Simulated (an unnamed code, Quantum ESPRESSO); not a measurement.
# KCaCl3 (Pm-3m): modes at Γ and the response to a field, part 2 of 3

Aim: the zone-centre modes of KCaCl3 (Pm-3m).

Quantum ESPRESSO 7.5; DFT LDA, scalar-relativistic, plane waves, GBRV ultrasoft pseudopotentials.

So far. Step 2 (A probe with smearing): A gap of 4.3 eV opens on this mesh, so the crystal is taken as an insulator; the start stands at -2.9 GPa. Step 4 (Self-consistent run for the response): The cell stands at -0.15 GPa, close enough for phonons. The relaxed cell has a = 5.194 Å (conventional setting).

## Step 5: Linear response at Γ

At q = 0 one unit cell holds all displacements; symmetry groups them into irreducible representations that are solved one by one. The response to a field gives ε∞ and the Born charges, which polar modes need.

Contents of ph.in:

```
phonons
 &inputph
    prefix='x',
    outdir='./tmp',
    fildyn='g.dyn',
    tr2_ph=1.0d-18,
    epsil=.true.,
 /
0.000000000 0.000000000 0.000000000
```

Command:

```
$ OMP_NUM_THREADS=1 mpirun -n 4 ph.x -nk 4 -in ph.in > ph.out
```

The log of the run:

```text
[banners, grids, parts of the stress and lines that vanish by symmetry left out]
[banner, memory and clock lines left out]
Program PHONON v.7.5

     ./tmp/x.save/

     IMPORTANT: XC functional enforced from input :
     Exchange-correlation= PZ
                           (   1   1   0   0   0   0   0)
     Any further DFT definition will be discarded
     Please, verify this is what you really want

     G-vector sticks info

     negative rho (up, down):  4.410E-02 0.000E+00
     Reading collected, re-writing distributed wavefunctions in ./tmp/

     Number and degeneracy of irreps per q-point
       N         xq(1)         xq(2)         xq(3)   N irreps
       1   0.000000000   0.000000000   0.000000000       5
        3   3   3   3   3

     Calculation of q =    0.0000000   0.0000000   0.0000000

     phonons

     bravais-lattice index     =            1
     lattice parameter (alat)  =       9.8158  a.u.
     unit-cell volume          =     945.7416 (a.u.)^3
     number of atoms/cell      =            5
     number of atomic types    =            3
     kinetic-energy cut-off    =      40.0000  Ry
     charge density cut-off    =     240.0000  Ry
     convergence threshold     =      1.0E-18
     beta                      =       0.7000
     number of iterations used =            4
     Exchange-correlation= PZ
                           (   1   1   0   0   0   0   0)

     celldm(1)=    9.81577  celldm(2)=    0.00000  celldm(3)=    0.00000
     celldm(4)=    0.00000  celldm(5)=    0.00000  celldm(6)=    0.00000

     crystal axes: (cart. coord. in units of alat)
               a(1) = (  1.0000  0.0000  0.0000 )
               a(2) = (  0.0000  1.0000  0.0000 )
               a(3) = (  0.0000  0.0000  1.0000 )

     reciprocal axes: (cart. coord. in units 2 pi/alat)
               b(1) = (  1.0000  0.0000  0.0000 )
               b(2) = (  0.0000  1.0000  0.0000 )
               b(3) = (  0.0000  0.0000  1.0000 )

     Atoms inside the unit cell:

     Cartesian axes

     site n.  atom      mass           positions (alat units)
        1  K      39.0983   tau(    1) = (    0.00000    0.00000    0.00000  )
        2  Ca     40.0780   tau(    2) = (    0.50000    0.50000    0.50000  )
        3  Cl     35.4500   tau(    3) = (    0.00000    0.50000    0.50000  )
        4  Cl     35.4500   tau(    4) = (    0.50000    0.00000    0.50000  )
        5  Cl     35.4500   tau(    5) = (    0.50000    0.50000    0.00000  )

     Computing dynamical matrix for
                    q = (   0.0000000   0.0000000   0.0000000 )

     49 Sym.Ops. (with q -> -q+G )

     G cutoff =  585.7332  (  59373 G-vectors)     FFT grid: ( 50, 50, 50)
     G cutoff =  390.4888  (  32423 G-vectors)  smooth grid: ( 40, 40, 40)
     number of k points=    10
                       cart. coord. in units 2pi/alat
        k(    1) = (   0.0000000   0.0000000   0.0000000), wk =   0.0312500
        k(    2) = (   0.0000000   0.0000000   0.2500000), wk =   0.1875000
        k(    3) = (   0.0000000   0.0000000  -0.5000000), wk =   0.0937500
        [... further k-points left out ...]

     PseudoPot. # 1 for K  read from file:
     ./pseudo/K.upf
     Pseudo is Ultrasoft + core correction, Zval =  9.0

     PseudoPot. # 2 for Ca read from file:
     ./pseudo/Ca.upf
     Pseudo is Ultrasoft + core correction, Zval = 10.0

     PseudoPot. # 3 for Cl read from file:
     ./pseudo/Cl.upf
     Pseudo is Ultrasoft + core correction, Zval =  7.0

     Mode symmetry, O_h (m-3m)  point group:

     Electric field:
     Dielectric constant
     Born effective charges as d Force / d E

     Atomic displacements:
     There are    5 irreducible representations

     Representation     1      3 modes -  To be done

     Representation     2      3 modes -  To be done

     Representation     3      3 modes -  To be done

     Representation     4      3 modes -  To be done

     Representation     5      3 modes -  To be done

     Alpha used in Ewald sum =   2.2000

     negative rho (up, down):  4.410E-02 0.000E+00

     Electric Fields Calculation

      thresh= 1.000E-02 alpha_mix =  0.700 |ddv_scf|^2 =  8.437E-08

      [... iterations left out ...]
      thresh= 1.953E-10 alpha_mix =  0.700 |ddv_scf|^2 =  9.582E-20

     End of electric fields calculation

          Dielectric constant in cartesian axis

          (       2.778981734       0.000000000       0.000000000 )
          (       0.000000000       2.778981734       0.000000000 )
          (       0.000000000       0.000000000       2.778981734 )

          Effective charges (d Force / dE) in cartesian axis without acoustic sum rule applied (asr)

           atom    1  K     Mean Z*:        1.26826
      Ex  (        1.26826        0.00000        0.00000 )
      Ey  (        0.00000        1.26826        0.00000 )
      Ez  (        0.00000        0.00000        1.26826 )
           atom    2  Ca    Mean Z*:        2.40013
      Ex  (        2.40013        0.00000        0.00000 )
      Ey  (        0.00000        2.40013        0.00000 )
      Ez  (        0.00000        0.00000        2.40013 )
           atom    3  Cl    Mean Z*:       -1.23214
      Ex  (       -1.96110        0.00000        0.00000 )
      Ey  (        0.00000       -0.86765        0.00000 )
      Ez  (        0.00000        0.00000       -0.86765 )
           atom    4  Cl    Mean Z*:       -1.23214
      Ex  (       -0.86765        0.00000        0.00000 )
      Ey  (        0.00000       -1.96110        0.00000 )
      Ez  (        0.00000        0.00000       -0.86765 )
           atom    5  Cl    Mean Z*:       -1.23214
      Ex  (       -0.86765        0.00000        0.00000 )
      Ey  (        0.00000       -0.86765        0.00000 )
      Ez  (        0.00000        0.00000       -1.96110 )

          Effective charges Sum: Mean:       -0.02802
             -0.02802        0.00000        0.00000
              0.00000       -0.02802        0.00000
              0.00000        0.00000       -0.02802

          Effective charges (d Force / dE) in cartesian axis with asr applied:
           atom    1  K     Mean Z*:        1.27387
      E*x (        1.27387        0.00000        0.00000 )
      E*y (        0.00000        1.27387        0.00000 )
      E*z (        0.00000        0.00000        1.27387 )
           atom    2  Ca    Mean Z*:        2.40573
      E*x (        2.40573        0.00000        0.00000 )
      E*y (        0.00000        2.40573        0.00000 )
      E*z (        0.00000        0.00000        2.40573 )
           atom    3  Cl    Mean Z*:       -1.22653
      E*x (       -1.95550        0.00000        0.00000 )
      E*y (        0.00000       -0.86205        0.00000 )
      E*z (        0.00000        0.00000       -0.86205 )
           atom    4  Cl    Mean Z*:       -1.22653
      E*x (       -0.86205        0.00000        0.00000 )
      E*y (        0.00000       -1.95550        0.00000 )
      E*z (        0.00000        0.00000       -0.86205 )
           atom    5  Cl    Mean Z*:       -1.22653
      E*x (       -0.86205        0.00000        0.00000 )
      E*y (        0.00000       -0.86205        0.00000 )
      E*z (        0.00000        0.00000       -1.95550 )

     Representation #   1 modes #   1   2   3

     Self-consistent Calculation

      thresh= 1.000E-02 alpha_mix =  0.700 |ddv_scf|^2 =  2.128E-07

      [... iterations left out ...]
      thresh= 3.627E-10 alpha_mix =  0.700 |ddv_scf|^2 =  9.067E-19

     End of self-consistent calculation

     Convergence has been achieved

     Representation #   2 modes #   4   5   6

     Self-consistent Calculation

      thresh= 1.000E-02 alpha_mix =  0.700 |ddv_scf|^2 =  5.456E-07

      [... iterations left out ...]
      thresh= 1.178E-10 alpha_mix =  0.700 |ddv_scf|^2 =  2.893E-20

     End of self-consistent calculation

     Convergence has been achieved

     Representation #   3 modes #   7   8   9

     Self-consistent Calculation

      thresh= 1.000E-02 alpha_mix =  0.700 |ddv_scf|^2 =  2.890E-07

      [... iterations left out ...]
      thresh= 1.432E-10 alpha_mix =  0.700 |ddv_scf|^2 =  2.523E-19

     End of self-consistent calculation

     Convergence has been achieved

     Representation #   4 modes #  10  11  12

     Self-consistent Calculation

      thresh= 1.000E-02 alpha_mix =  0.700 |ddv_scf|^2 =  2.503E-07

      [... iterations left out ...]
      thresh= 3.392E-10 alpha_mix =  0.700 |ddv_scf|^2 =  5.308E-19

     End of self-consistent calculation

     Convergence has been achieved

     Representation #   5 modes #  13  14  15

     Self-consistent Calculation

      thresh= 1.000E-02 alpha_mix =  0.700 |ddv_scf|^2 =  7.467E-08

      [... iterations left out ...]
      thresh= 2.792E-10 alpha_mix =  0.700 |ddv_scf|^2 =  1.621E-20

     End of self-consistent calculation

     Convergence has been achieved

     Number of q in the star =    1
     List of q in the star:
          1   0.000000000   0.000000000   0.000000000

          Dielectric constant in cartesian axis

          (       2.778981734       0.000000000       0.000000000 )
          (       0.000000000       2.778981734       0.000000000 )
          (       0.000000000       0.000000000       2.778981734 )

          Effective charges (d Force / dE) in cartesian axis without acoustic sum rule applied (asr)

           atom    1  K     Mean Z*:        1.26826
      Ex  (        1.26826        0.00000        0.00000 )
      Ey  (        0.00000        1.26826        0.00000 )
      Ez  (        0.00000        0.00000        1.26826 )
           atom    2  Ca    Mean Z*:        2.40013
      Ex  (        2.40013        0.00000        0.00000 )
      Ey  (        0.00000        2.40013        0.00000 )
      Ez  (        0.00000        0.00000        2.40013 )
           atom    3  Cl    Mean Z*:       -1.23214
      Ex  (       -1.96110        0.00000        0.00000 )
      Ey  (        0.00000       -0.86765        0.00000 )
      Ez  (        0.00000        0.00000       -0.86765 )
           atom    4  Cl    Mean Z*:       -1.23214
      Ex  (       -0.86765        0.00000        0.00000 )
      Ey  (        0.00000       -1.96110        0.00000 )
      Ez  (        0.00000        0.00000       -0.86765 )
           atom    5  Cl    Mean Z*:       -1.23214
      Ex  (       -0.86765        0.00000        0.00000 )
      Ey  (        0.00000       -0.86765        0.00000 )
      Ez  (        0.00000        0.00000       -1.96110 )

          Effective charges Sum: Mean:       -0.02802
             -0.02802        0.00000        0.00000
              0.00000       -0.02802        0.00000
              0.00000        0.00000       -0.02802

          Effective charges (d Force / dE) in cartesian axis with asr applied:
           atom    1  K     Mean Z*:        1.27387
      E*x (        1.27387        0.00000        0.00000 )
      E*y (        0.00000        1.27387        0.00000 )
      E*z (        0.00000        0.00000        1.27387 )
           atom    2  Ca    Mean Z*:        2.40573
      E*x (        2.40573        0.00000        0.00000 )
      E*y (        0.00000        2.40573        0.00000 )
      E*z (        0.00000        0.00000        2.40573 )
           atom    3  Cl    Mean Z*:       -1.22653
      E*x (       -1.95550        0.00000        0.00000 )
      E*y (        0.00000       -0.86205        0.00000 )
      E*z (        0.00000        0.00000       -0.86205 )
           atom    4  Cl    Mean Z*:       -1.22653
      E*x (       -0.86205        0.00000        0.00000 )
      E*y (        0.00000       -1.95550        0.00000 )
      E*z (        0.00000        0.00000       -0.86205 )
           atom    5  Cl    Mean Z*:       -1.22653
      E*x (       -0.86205        0.00000        0.00000 )
      E*y (        0.00000       -0.86205        0.00000 )
      E*z (        0.00000        0.00000       -1.95550 )

     Diagonalizing the dynamical matrix

     q = (    0.000000000   0.000000000   0.000000000 )

 **************************************************************************
     freq (    1) =      -1.673984 [THz] =     -55.838088 [cm-1]
     freq (    2) =      -1.673984 [THz] =     -55.838088 [cm-1]
     freq (    3) =      -1.673984 [THz] =     -55.838088 [cm-1]
     freq (    4) =      -0.113738 [THz] =      -3.793895 [cm-1]
     freq (    5) =      -0.113738 [THz] =      -3.793895 [cm-1]
     freq (    6) =      -0.113738 [THz] =      -3.793895 [cm-1]
     freq (    7) =       0.155054 [THz] =       5.172058 [cm-1]
     freq (    8) =       0.155054 [THz] =       5.172058 [cm-1]
     freq (    9) =       0.155054 [THz] =       5.172058 [cm-1]
     freq (   10) =       2.931423 [THz] =      97.781742 [cm-1]
     freq (   11) =       2.931423 [THz] =      97.781742 [cm-1]
     freq (   12) =       2.931423 [THz] =      97.781742 [cm-1]
     freq (   13) =       9.658823 [THz] =     322.183668 [cm-1]
     freq (   14) =       9.658823 [THz] =     322.183668 [cm-1]
     freq (   15) =       9.658823 [THz] =     322.183668 [cm-1]
 **************************************************************************

     Mode symmetry, O_h (m-3m)  point group:

     freq (   1-   3) =        -55.8  [cm-1]   --> T_1u G_15  G_4- I
     freq (   4-   6) =         -3.8  [cm-1]   --> T_1u G_15  G_4- I
     freq (   7-   9) =          5.2  [cm-1]   --> T_2u G_25  G_5-
     freq (  10-  12) =         97.8  [cm-1]   --> T_1u G_15  G_4- I
     freq (  13-  15) =        322.2  [cm-1]   --> T_1u G_15  G_4- I
```

Read from the output:

- miss of the charge sum rule: 0.02801 e
- largest acoustic frequency at the zone centre before the sum rule: -3.79 cm⁻¹
- highest optical zone-centre mode (no LO-TO term): 322.2 cm⁻¹
- lowest optical zone-centre mode: -55.84 cm⁻¹
- mean high-frequency dielectric constant: 2.779
- largest Born charge in size (third of the trace): 2.400 e

Born charge (rows field, columns displacement), before the sum rule (e), principal values of the symmetric part by kind of site:

```tsv
atom	atoms with these values	low	middle	high	mean
K1	1	1.27	1.27	1.27	1.27
Ca2	1	2.40	2.40	2.40	2.40
Cl3	3	-1.96	-0.87	-0.87	-1.23
```

In full for Cl3:

```
-1.96  0.00  0.00
 0.00 -0.87  0.00
 0.00  0.00 -0.87
```

High-frequency dielectric tensor:

```
2.78 0.00 0.00
0.00 2.78 0.00
0.00 0.00 2.78
```

The acoustic modes at Γ come out as far as 3.8 cm⁻¹ from zero, where they should vanish, a small numerical error; the Born charges miss their sum rule by 0.028 e, which is fair. The lowest optical mode is imaginary, 56i cm⁻¹, an instability at this level and on this k mesh.

## Step 6: Modes with the sum rule

A rigid shift of the crystal must cost nothing, but grids and finite bases break this; the acoustic sum rule is imposed before the matrix is diagonalised again. With Born charges the intensities follow; a static dielectric tensor has no meaning with imaginary modes.

Contents of dynmat.in:

```
 &input
    fildyn='g.dyn',
    asr='simple',
    fileig='dynmat.eig',
    lperm=.true.,
 /
```

Command:

```
$ dynmat.x -in dynmat.in > dynmat.out
```

The log of the run:

```text
[banner, memory and clock lines left out]
Program DYNMAT v.7.5

     Reading Dynamical Matrix from file g.dyn
     ...Force constants read
     ...epsilon and Z* read
     A direction for q was not specified:TO-LO splitting will be absent

     Polarizability (A^3 units)
     multiply by 0.627749 for Clausius-Mossotti correction
        19.839810    0.000000    0.000000
         0.000000   19.839810    0.000000
         0.000000    0.000000   19.839810

     IR activities are in (D/A)^2/amu units

# mode   [cm-1]    [THz]      IR
    1    -55.86   -1.6745    1.9778
    2    -55.86   -1.6745    1.9778
    3    -55.86   -1.6745    1.9778
    4     -0.00   -0.0000    0.0000
    5     -0.00   -0.0000    0.0000
    6      0.00    0.0000    0.0000
    7      7.07    0.2119    0.0000
    8      7.07    0.2119    0.0000
    9      7.07    0.2119    0.0000
   10     97.85    2.9336    0.4957
   11     97.85    2.9336    0.4957
   12     97.85    2.9336    0.4957
   13    322.23    9.6601    5.2716
   14    322.23    9.6601    5.2716
   15    322.23    9.6601    5.2716

Electronic dielectric permittivity tensor (relative, adimensional)
         2.778982    0.000000    0.000000
         0.000000    2.778982    0.000000
         0.000000    0.000000    2.778982

 ... with zone-center polar mode contributions
         4.339481   -0.000000    0.000000
        -0.000000    4.339481    0.000000
         0.000000    0.000000    4.339481

[end of the log left out, with the tail of the file of modes that dynmat.x writes under the same name]
```

Read from the output:

| Property | Result |
| --- | --- |
| lowest optical zone-centre mode | -55.86 cm⁻¹ |

Unit eigenvectors of the mass-weighted matrix after the sum rule; no LO-TO term. The modes at Γ (shares of kinetic energy by element, %) (negative means imaginary):

```tsv
mode	frequency (cm⁻¹)	K %	Ca %	Cl %
1	-55.9	70	0	29
2	-55.9	70	0	29
3	-55.9	70	0	29
4	0.0	21	22	57
5	0.0	21	22	57
6	0.0	21	22	57
7	7.1	0	0	100
8	7.1	0	0	100
9	7.1	0	0	100
10	97.8	9	39	53
11	97.8	9	39	53
12	97.8	9	39	53
13	322.2	0	39	61
14	322.2	0	39	61
15	322.2	0	39	61
```

Displacements in mode 2 (-55.9 cm⁻¹), the largest set to 1:
```
K1  -0.02  0.01  1.00
Ca2  0.00  0.00 -0.05
Cl3  0.00 -0.01 -0.47
Cl4  0.01  0.00 -0.47
Cl5  0.01 -0.01 -0.10
```

Displacements in mode 12 (97.8 cm⁻¹), the largest set to 1:
```
K1  -0.11  0.44 -0.47
Ca2  0.23 -0.93  1.00
Cl3  0.18  0.64 -0.69
Cl4 -0.16 -0.71 -0.69
Cl5 -0.16  0.64  0.77
```

Degenerate modes summed, no LO-TO term; imaginary modes left out. Lines of the infrared spectrum (strongest = 100):

```tsv
position (cm⁻¹)	lines merged	label	IR intensity, relative
7	3	T2u	0.0
98	3	T1u	9.4
322	3	T1u	100
```

The rule also moves an optical mode by 1.9 cm⁻¹.

## Step 7: Sum rules set otherwise (asr no)

Without the rule the raw error of the acoustic modes shows.

Contents of dynmat.in:

```
 &input
    fildyn='g.dyn',
    asr='no',
    fileig='dynmat.eig',
    lperm=.true.,
 /
```

Command:

```
$ dynmat.x -in dynmat.in > dynmat.out
```

The log of the run:

```text
[banner, memory and clock lines left out]
Program DYNMAT v.7.5

     Reading Dynamical Matrix from file g.dyn
     ...Force constants read
     ...epsilon and Z* read
     A direction for q was not specified:TO-LO splitting will be absent

     Polarizability (A^3 units)
     multiply by 0.627749 for Clausius-Mossotti correction
        19.839810    0.000000    0.000000
         0.000000   19.839810    0.000000
         0.000000    0.000000   19.839810

     IR activities are in (D/A)^2/amu units

# mode   [cm-1]    [THz]      IR
    1    -55.84   -1.6740    1.9804
    2    -55.84   -1.6740    1.9804
    3    -55.84   -1.6740    1.9804
    4     -3.79   -0.1137    0.0000
    5     -3.79   -0.1137    0.0000
    6     -3.79   -0.1137    0.0000
    7      5.17    0.1551    0.0000
    8      5.17    0.1551    0.0000
    9      5.17    0.1551    0.0000
   10     97.78    2.9314    0.4939
   11     97.78    2.9314    0.4939
   12     97.78    2.9314    0.4939
   13    322.18    9.6588    5.2738
   14    322.18    9.6588    5.2738
   15    322.18    9.6588    5.2738

Electronic dielectric permittivity tensor (relative, adimensional)
         2.778982    0.000000    0.000000
         0.000000    2.778982    0.000000
         0.000000    0.000000    2.778982

 ... with zone-center polar mode contributions
         4.338367    0.000000   -0.000000
         0.000000    4.338367   -0.000000
        -0.000000   -0.000000    4.338367

[end of the log left out, with the tail of the file of modes that dynmat.x writes under the same name]
```

Read from the output:

| Property | Result |
| --- | --- |
| lowest optical zone-centre mode | -55.84 cm⁻¹ |

Zone-centre frequencies as printed; negative means imaginary. Modes:

```tsv
mode	frequency (cm⁻¹)
1	-55.84
2	-55.84
3	-55.84
4	-3.79
5	-3.79
6	-3.79
7	5.17
8	5.17
9	5.17
10	97.78
11	97.78
12	97.78
13	322.2
14	322.2
15	322.2
```

Against the first rule no mode moves by more than 3.8 cm⁻¹.

[end of part 2 of 3]

[Host names and launcher messages were left out of these logs when they were recorded.]

[Logs are printed without paths, hosts, clocks, repeated set-up lines and the standing remarks that a program may print on its own settings, such as how far it seeks lower states.]

[Hosts, paths, dates, database ids (printed as entryN), source tags and the programs' standing remarks are cut or masked in the printed files.]
